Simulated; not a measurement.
# Simulated STM of Ni monolayer on Al(100), started antiferromagnetic, part 2 of 4

Wanted: filled- and empty-state images of Ni monolayer on Al(100), started antiferromagnetic.

Plane-wave DFT, PBE, built-in PAW (the session's first sound run).

So far, work function, upper face (eV): step 2 (relaxation) 4.27.

## (3) Images and spectra

This step: plane-wave DFT, PBE, built-in PAW; Tersoff-Hamann images.

In the Tersoff-Hamann model the current follows the density of the states between the Fermi level and the bias, at the tip's place. That density is a faint tail, so the mesh is dense, empty bands are added and converged tightly, and narrow windows give the spectrum.

File input.yaml:

```yaml
crystal:
  lattice:
    - [4.05, 0.0, 0.0]
    - [0.0, 4.05, 0.0]
    - [0.0, 0.0, 25.1]
  atoms:
    - { symbol: Al, position: [0.0, 0.0, 0.3386454183] }
    - { symbol: Al, position: [0.5, 0.5, 0.3386454183] }
    - { symbol: Al, position: [0.0, 0.5, 0.4193227092] }
    - { symbol: Al, position: [0.5, 0.0, 0.4193227092] }
    - { symbol: Al, position: [0.0, 0.0, 0.5023259176] }
    - { symbol: Al, position: [0.5, 0.5, 0.502325929] }
    - { symbol: Al, position: [0.0, 0.5, 0.5855510647] }
    - { symbol: Al, position: [0.5, 0.0, 0.5855510647] }
    - { symbol: Ni, position: [0.0, 0.0, 0.6367316973], spin: 3.0 }
    - { symbol: Ni, position: [0.5, 0.5, 0.6367316315], spin: -3.0 }
magnetization:
  spin_polarized: true
kpoints:
  mp_grid: { grid: [16, 16, 1] }
hamiltonian:
  xc: pbe
scf:
  occupations: { method: fermi_dirac, width: 0.05 }
  convergence: { dr2_threshold: 1.0e-09 }
  n_extra_bands: 22
efield:
  axis: 3
  dipole_correction: true
  ramp_position: 0.97
  ramp_width: 0.06
output:
  band_densities:
    - { e_range: [-0.3, 0] }
    - { e_range: [-1.0, 0] }
    - { e_range: [-2.0, 0] }
    - { e_range: [0, 0.3] }
    - { e_range: [0, 1.0] }
    - { e_range: [0, 2.0] }
    - { e_range: [-2.0, -1.8] }
    - { e_range: [-1.8, -1.6] }
    - { e_range: [-1.6, -1.4] }
    - { e_range: [-1.4, -1.2] }
    - { e_range: [-1.2, -1.0] }
    - { e_range: [-1.0, -0.8] }
    - { e_range: [-0.8, -0.6] }
    - { e_range: [-0.6, -0.4] }
    - { e_range: [-0.4, -0.2] }
    - { e_range: [-0.2, 0.0] }
    - { e_range: [0.0, 0.2] }
    - { e_range: [0.2, 0.4] }
    - { e_range: [0.4, 0.6] }
    - { e_range: [0.6, 0.8] }
    - { e_range: [0.8, 1.0] }
    - { e_range: [1.0, 1.2] }
    - { e_range: [1.2, 1.4] }
    - { e_range: [1.4, 1.6] }
    - { e_range: [1.6, 1.8] }
    - { e_range: [1.8, 2.0] }
  band_residual_tolerance: 0.0001
  dos: { projected: true, e_range: [-5, 4] }
  write_potential: true
  write_density: true
  volumetric_format: npy
```

Launch:

```console
$ dft run input.yaml --threads 2 --pin off --max-ram 3072MiB --backend cpu --events-out ev --progress --plain --runs-dir out
```

Numbers of over 12 decimals in the logs are rounded to 6 here.

The program printed:

```text
[...]
Crystal: 10 atoms, lattice volume = 411.703 Å³
Basis set: ecut = 420 eV, 8099 PW (Γ)
Bands: 52, of which v1, the nominal top of the filled ones, is band 30 counted from 1 (29 counted from 0)
Symmetry: 8 space group operations
k-points: 45 of 256
[...]
Starting moments: Σ|m| = 6 μB on 2 of 10 sites
[...]
SCF iter   1: F=—  HF=-15976.832434 eV  |F-HF|=—  |Δ(HF+E_count)|=         —  Δρ=5.40e-2 (↑5.40e-2 ↓5.40e-2)  dr2=1.81e1  dr2_m=1.04e1  M=0.002 μB ∫|m|=0.833 μB  β_m=0.30  ethr=3.10e-3  p=-0.000 e·Å  D=-4.88e-7 V/Å  ΔV_dip=0.00 eV  dr2_dipole=3.30e0  V_vac-E_F(+/−)=6.78/6.78 eV  ⟨swp⟩=9.0  Hψ=25664  notcnv=0  defer=492
[...]
SCF iter  15: F=-15977.888577 eV  HF=-15977.888577 eV  |F-HF|=4.55e-11  |Δ(HF+E_count)|=  5.46e-11  Δρ=3.42e-8 (↑3.08e-8 ↓3.42e-8)  dr2=1.49e-11  dr2_m=3.22e-13  M=0.000 μB ∫|m|=0.000 μB  ethr=1.00e-12  p=0.002 e·Å  D=8.06e-4 V/Å  ΔV_dip=-0.02 eV  dr2_dipole=2.29e-12  V_vac-E_F(+/−)=4.24/4.26 eV  ⟨swp⟩=25.6  Hψ=34638  notcnv=0
SCF 1 converged in 15 iterations: F = -15977.888577 eV  dr2 = 1.49e-11
[...]
WARN: The output density's exchange-correlation potential varies sharply where the density is thin. Do not read a vacuum level from v_tot or v_xc, or from such a field of the output density. On a cell that repeats whose density bears no net charge and no dipole along the vacuum's axis use v_es (v_loc + v_h of the components); under efield.dipole_correction with no amplitude use v_es + v_field, which holds any externa [...]
SCF converged after 15 iterations
Magnetization: 0.0000 μB (30.0000 up, 30.0000 down)
Absolute magnetization: 0.0000 μB (∫|ρ↑−ρ↓|, with the PAW one-centre terms)
[...]
Per-site moments (μB) at R_I (Å): [(3.5412990471253034e-7, 1.181310), (-3.5325808981098786e-7, 1.181310), (-1.5104058167405047e-9, 1.181310), (-1.510405810946881e-9, 1.181310), (8.51703924214996e-8, 1.181310), (-8.534102558778027e-8, 1.181310), (-3.56917576281926e-9, 0.989218), (-3.5691756518325944e-9, 0.989218), (1.3429698072444005e-7, 0.989218), (-2.3656491881890518e-8, 0.989218)]
Free energy (F): -15977.888577 eV
[...]
Internal energy: -15977.849778 eV  (E = F + TS)
E sigma→0 (E₀):  -15977.869177 eV
Entropy (-TS):   -0.038799 eV (-3.880 meV/atom)
Fermi energy:    0.848767 eV
Dipole field:    D = 0.000808 V/Å  (p = 0.001837 e·Å, saw-weighted, corrected)
Work function:   Φ+ = 4.2425 eV   Φ− = 4.2628 eV
[...]
--- Band table (eV; the first three rows and the last of 90) ---
  k-point 0 ↑: bands = [... 26 lower, 0.1824, 0.1824, 0.4206, 0.8077, 1.3511, 1.3547, 1.6343, 1.6343, ... 18 higher]
  k-point 1 ↑: bands = [... 26 lower, 0.1970, 0.3882, 0.5562, 0.8594, 1.2105, 1.4599, 1.6883, 1.8650, ... 18 higher]
  k-point 2 ↑: bands = [... 26 lower, 0.1840, 0.3679, 0.6705, 1.0047, 1.4110, 1.6831, 1.8339, 2.3347, ... 18 higher]
  k-point 44 ↓: bands = [... 26 lower, -0.1900, -0.1900, -0.0291, -0.0291, -0.0142, -0.0142, 0.9402, 0.9402, ... 18 higher]
--- Band densities, each state counted as filled ---
  window                                       electrons  max residual (eV)  cut levels
  e_range: [-0.3, 0]                 0.722656 + 0.722656             2.3e-6           0
  e_range: [-1, 0]                   3.152344 + 3.152344             3.5e-6           0
  e_range: [-2, 0]                 10.160156 + 10.160156             3.5e-6           0
  e_range: [0, 0.3]                  0.773438 + 0.773438             6.2e-6           0
  e_range: [0, 1]                    2.445312 + 2.445312             3.2e-5           0
  e_range: [0, 2]                    4.476562 + 4.476562             4.1e-5           0
  e_range: [-2, -1.8]                0.734375 + 0.734375             2.8e-6           0
  e_range: [-1.8, -1.6]              0.847656 + 0.847656             3.0e-6           0
  e_range: [-1.6, -1.4]              1.210938 + 1.210938             3.2e-6           0
  e_range: [-1.4, -1.2]              2.277344 + 2.277344             3.1e-6           0
  e_range: [-1.2, -1]                1.937500 + 1.937500             3.5e-6           0
  e_range: [-1, -0.8]                0.933594 + 0.933594             3.2e-6           0
  e_range: [-0.8, -0.6]              0.710938 + 0.710938             3.5e-6           0
  e_range: [-0.6, -0.4]              0.582031 + 0.582031             2.3e-6           0
  e_range: [-0.4, -0.2]              0.437500 + 0.437500             2.1e-6           0
  e_range: [-0.2, 0]                 0.488281 + 0.488281             2.3e-6           0
  e_range: [0, 0.2]                  0.585938 + 0.585938             4.4e-6           0
  e_range: [0.2, 0.4]                0.468750 + 0.468750             1.0e-5           0
  e_range: [0.4, 0.6]                0.460938 + 0.460938             2.8e-5           0
  e_range: [0.6, 0.8]                0.492188 + 0.492188             1.9e-5           0
  e_range: [0.8, 1]                  0.437500 + 0.437500             3.2e-5           0
  e_range: [1, 1.2]                  0.390625 + 0.390625             3.7e-5           0
  e_range: [1.2, 1.4]                0.437500 + 0.437500             4.1e-5           0
  e_range: [1.4, 1.6]                0.437500 + 0.437500             3.0e-5           0
  e_range: [1.6, 1.8]                0.429688 + 0.429688             2.9e-5           0
  e_range: [1.8, 2]                  0.335938 + 0.335938             1.2e-5           0
```

Run time: 17 min. Hardware: 2 threads of Arm Neoverse N1, shared host; peak memory 2.1 GiB.

Reading the cycles: dr2 is the Hartree energy of the density residual (eV), the measure of convergence; HF is the Harris–Foulkes estimate of the energy, which meets the free energy F at convergence.

This step gave:

```
energy at zero smearing        : -15977.8692 eV
work function, upper face      : 4.242 eV
work function, lower face      : 4.263 eV
dipole along the normal        : 0.001837 e·Å
decay constant at -0.3 V       : 1.169 Å⁻¹
decay constant at -1 V         : 1.256 Å⁻¹
decay constant at -2 V         : 1.271 Å⁻¹
decay constant at +0.3 V       : 1.001 Å⁻¹
decay constant at +1 V         : 0.9896 Å⁻¹
decay constant at +2 V         : 0.9875 Å⁻¹
step between the vacuum levels : -0.02027 eV
```

Tip height over the top atom over a1 and a2. Constant current at the density 3.780e-03 e/Å^3, sample bias +2 V.

Values in Å, 12 rows by 16 columns, each cell a mean:
```
2.58 2.58 2.55 2.52 2.49 2.45 2.42 2.40 2.40 2.41 2.43 2.47 2.51 2.54 2.57 2.58
2.56 2.55 2.54 2.51 2.49 2.47 2.45 2.43 2.43 2.44 2.45 2.48 2.50 2.53 2.54 2.56
2.51 2.51 2.50 2.50 2.49 2.49 2.48 2.48 2.48 2.48 2.49 2.49 2.49 2.50 2.51 2.51
2.46 2.47 2.47 2.48 2.50 2.51 2.52 2.53 2.53 2.53 2.52 2.50 2.49 2.48 2.47 2.46
2.41 2.42 2.44 2.47 2.50 2.53 2.56 2.57 2.57 2.56 2.55 2.52 2.49 2.46 2.43 2.42
2.39 2.40 2.43 2.47 2.51 2.54 2.57 2.59 2.59 2.58 2.56 2.53 2.49 2.45 2.42 2.39
2.40 2.41 2.43 2.47 2.51 2.54 2.57 2.58 2.58 2.58 2.55 2.52 2.49 2.45 2.42 2.40
2.43 2.44 2.45 2.48 2.50 2.53 2.54 2.56 2.56 2.55 2.54 2.51 2.49 2.47 2.45 2.43
2.48 2.48 2.49 2.49 2.49 2.50 2.51 2.51 2.51 2.51 2.50 2.50 2.49 2.49 2.48 2.48
2.53 2.53 2.52 2.50 2.49 2.48 2.47 2.46 2.46 2.47 2.47 2.48 2.50 2.51 2.52 2.53
2.57 2.56 2.55 2.52 2.49 2.46 2.43 2.42 2.41 2.42 2.44 2.47 2.50 2.53 2.56 2.57
2.59 2.58 2.56 2.53 2.49 2.45 2.42 2.39 2.39 2.40 2.43 2.47 2.51 2.54 2.57 2.59
```
Columns: a1 from 0 to 0.967; rows upwards: a2 from 0 to 0.967.

Tip height over the top atom over a1 and a2. Constant current at the density 2.233e-04 e/Å^3, sample bias +2 V, tip polarisation 0.4 along the up spin.

Values in Å, 12 rows by 16 columns, each cell a mean:
```
4.018 4.015 4.011 4.005 3.998 3.991 3.985 3.982 3.981 3.983 3.988 3.995 4.002 4.008 4.014 4.017
4.012 4.011 4.008 4.004 3.999 3.994 3.990 3.988 3.987 3.989 3.992 3.996 4.001 4.006 4.010 4.012
4.003 4.003 4.002 4.001 4.000 3.999 3.998 3.997 3.997 3.997 3.998 3.999 4.000 4.001 4.002 4.003
3.993 3.994 3.996 3.998 4.001 4.003 4.005 4.007 4.007 4.006 4.004 4.002 3.999 3.997 3.995 3.993
3.984 3.986 3.990 3.995 4.001 4.007 4.012 4.014 4.015 4.013 4.010 4.005 3.999 3.993 3.988 3.985
3.980 3.982 3.987 3.994 4.002 4.009 4.014 4.018 4.019 4.016 4.012 4.006 3.998 3.991 3.984 3.981
3.981 3.983 3.988 3.995 4.002 4.008 4.014 4.017 4.018 4.015 4.011 4.005 3.998 3.991 3.985 3.982
3.987 3.989 3.992 3.996 4.001 4.006 4.010 4.012 4.012 4.011 4.008 4.004 3.999 3.994 3.990 3.988
3.997 3.997 3.998 3.999 4.000 4.001 4.002 4.003 4.003 4.003 4.002 4.001 4.000 3.999 3.998 3.997
4.007 4.006 4.004 4.002 3.999 3.997 3.995 3.993 3.993 3.994 3.996 3.998 4.001 4.003 4.005 4.007
4.015 4.013 4.010 4.005 3.999 3.993 3.988 3.985 3.984 3.986 3.990 3.995 4.001 4.007 4.012 4.014
4.019 4.016 4.012 4.006 3.998 3.991 3.984 3.981 3.980 3.982 3.987 3.994 4.002 4.009 4.014 4.018
```
Columns: a1 from 0 to 0.967; rows upwards: a2 from 0 to 0.967.

Tip height over the top atom over a1 and a2. Constant current at the density 4.949e-04 e/Å^3, sample bias -1 V, tip polarisation 0.4 along the up spin.

Ten even steps from '0' (2.31 Å) to '9' (2.63 Å), each cell a mean:
```
999987765432100000123456778999
999887665432111011123456678899
888877655433222222233455677888
777766655444333333344455666777
666665555544444444444555556666
555555555555666666655555555555
333444455566777777766555444433
222333455667788888776655433322
111223456678899999887665432211
000123456778999999987765432100
000123456788999999988765432100
000123456778999999987765432100
011123456678899999887665432111
222233455677888888877655433222
333344455666777777766655444333
444444555556666666665555544444
666655555555555555555555555666
777766555444433333444455566777
888776655433322222333455667788
999887665432211111223456678899
999987765432100000123456778999
999988765432100000123456788999
```
Columns: a1 from 0 to 0.967; rows upwards: a2 from 0 to 0.967.

Tip height over the top atom over a1 and a2. Constant current at the density 1.167e-05 e/Å^3, sample bias -1 V, tip polarisation 0.4 along the up spin.

Ten even steps from '_' (3.955 Å) to '@' (4.040 Å), each cell a mean:
```
@@@@@@@@%%##**++==--::....__________....::--==++**##%%@@@@@@
@@@@@@%%%%##**++==----::....______....::----==++**##%%%%@@@@
%%%%%%####****++====--::::::......::::::--====++****####%%%%
######******++++======------------------======++++******####
******++++++++++++==========================++++++++++++****
============++++++++++++++++++++++++++++++++++++++==========
----------====++++++******##########******++++++====--------
::::::::----====++****####%%%%%%%%%%####****++====----::::::
____....::----==++**####%%%%@@@@@@%%%%####**++==----::....__
______....::--==++**##%%%%@@@@@@@@@@%%%%##**++==--::....____
______....::--==++**##%%@@@@@@@@@@@@@@%%##**++==--::....____
______....::--==++**##%%@@@@@@@@@@@@@@%%##**++==--::....____
____....::----==++**##%%%%@@@@@@@@@@%%%%##**++==----::....__
....::::::--====++****####%%%%%%%%%%####****++====--::::::..
----------======++++******##########******++++======--------
==============++++++++++++**********++++++++++++============
++++++++++++++++++++======================++++++++++++++++++
######******++++++====------------------====++++++******####
%%%%%%####****++====----::::::::::::::----====++****####%%%%
@@@@%%%%####**++==----::....______....::----==++**####%%%%@@
@@@@@@%%%%##**++==--::....__________....::--==++**##%%%%@@@@
@@@@@@@@%%##**++==--::....__________....::--==++**##%%@@@@@@
```
Columns: a1 from 0 to 0.967; rows upwards: a2 from 0 to 0.967.

Density over a1 and a2. Constant height 4 Å over the top atom, sample bias -2 V.

Ten even steps from '_' (2.96 × 1e-5 e/Å³) to '@' (3.26 × 1e-5 e/Å³), each cell a mean:
```
@@@@@@%%%%##**++==--::....__________....::--==++**##%%%%@@@@
@@@@%%%%####**++==--::::....______....::::--==++**####%%%%@@
%%%%%%####****++====--::::..........::::--====++****####%%%%
####********++++====------::::::::::------====++++********##
++++++++++++++++++==========================++++++++++++++++
==============++++++++++++++++++++++++++++++++++============
----------======++++**********************++++======--------
....::::::--====++++**########%%########**++++====--::::::..
____....::::--==++**####%%%%@@@@@@%%%%####**++==--::::....__
______....::--==++**##%%%%@@@@@@@@@@%%%%##**++==--::....____
________..::--==++**##%%@@@@@@@@@@@@@@%%##**++==--::..______
______....::--==++**##%%%%@@@@@@@@@@%%%%##**++==--::....____
____....::::--==++**####%%%%@@@@@@%%%%####**++==--::::....__
......::::--====++****####%%%%%%%%%%####****++====--::::....
::::::------====++++********######********++++====------::::
==============++++++++++++++++++++++++++++++++++============
++++++++++++++++++==========================++++++++++++++++
************++++======------------------======++++**********
%%########**++++====--::::::......::::::--====++++**########
@@@@%%%%####**++==--::::....______....::::--==++**####%%%%@@
@@@@@@%%%%##**++==--::....__________....::--==++**##%%%%@@@@
@@@@@@@@%%##**++==--::..______________..::--==++**##%%@@@@@@
```
Columns: a1 from 0 to 0.967; rows upwards: a2 from 0 to 0.967.

Table of local density of states 4 A over the top atom by energy, zero at the Fermi level; values in e/(Å³ eV):

| energy (eV) | mean over the cell | over the first top atom | over the second top atom | over Ni (atom 9) | over Al (atom 7) |
| --- | --- | --- | --- | --- | --- |
| -1.90 | 8.5e-7 | 4.5e-7 | 4.5e-7 | 4.5e-7 | 1.3e-6 |
| -1.70 | 4.1e-6 | 3.4e-6 | 3.4e-6 | 3.4e-6 | 4.8e-6 |
| -1.50 | 3.4e-5 | 3.3e-5 | 3.3e-5 | 3.3e-5 | 3.5e-5 |
| -1.30 | 3.7e-5 | 3.9e-5 | 3.9e-5 | 3.9e-5 | 3.6e-5 |
| -1.10 | 2.1e-5 | 2.2e-5 | 2.2e-5 | 2.2e-5 | 1.9e-5 |
| -0.90 | 1.3e-5 | 1.4e-5 | 1.4e-5 | 1.4e-5 | 1.2e-5 |
| -0.70 | 1.3e-5 | 1.4e-5 | 1.4e-5 | 1.4e-5 | 1.1e-5 |
| -0.50 | 1.1e-5 | 1.3e-5 | 1.3e-5 | 1.3e-5 | 9.5e-6 |
| -0.30 | 8.1e-6 | 8.9e-6 | 8.9e-6 | 8.9e-6 | 7.4e-6 |
| -0.10 | 1.4e-5 | 1.4e-5 | 1.4e-5 | 1.4e-5 | 1.3e-5 |
| 0.10 | 1.7e-4 | 1.8e-4 | 1.8e-4 | 1.8e-4 | 1.7e-4 |
| 0.30 | 6.9e-5 | 7.1e-5 | 7.1e-5 | 7.1e-5 | 6.7e-5 |
| 0.50 | 1.5e-4 | 1.5e-4 | 1.5e-4 | 1.5e-4 | 1.4e-4 |
| 0.70 | 1.4e-4 | 1.5e-4 | 1.5e-4 | 1.5e-4 | 1.4e-4 |
| 0.90 | 1.2e-4 | 1.2e-4 | 1.2e-4 | 1.2e-4 | 1.2e-4 |
| 1.10 | 8.5e-5 | 8.8e-5 | 8.8e-5 | 8.8e-5 | 8.3e-5 |
| 1.30 | 1.5e-4 | 1.5e-4 | 1.5e-4 | 1.5e-4 | 1.4e-4 |
| 1.50 | 1.4e-4 | 1.5e-4 | 1.5e-4 | 1.5e-4 | 1.3e-4 |
| 1.70 | 2.0e-5 | 2.5e-5 | 2.5e-5 | 2.5e-5 | 1.5e-5 |
| 1.90 | 7.5e-5 | 7.9e-5 | 7.9e-5 | 7.9e-5 | 7.0e-5 |

(Continued in part 3 of 4.)

[Logs are printed without paths, hosts, clocks, repeated set-up lines and the standing remarks that a program may print on its own settings, such as how far it seeks lower states.]

[Hosts, paths, dates, database ids (printed as entryN), source tags and the programs' standing remarks are cut or masked in the printed files.]
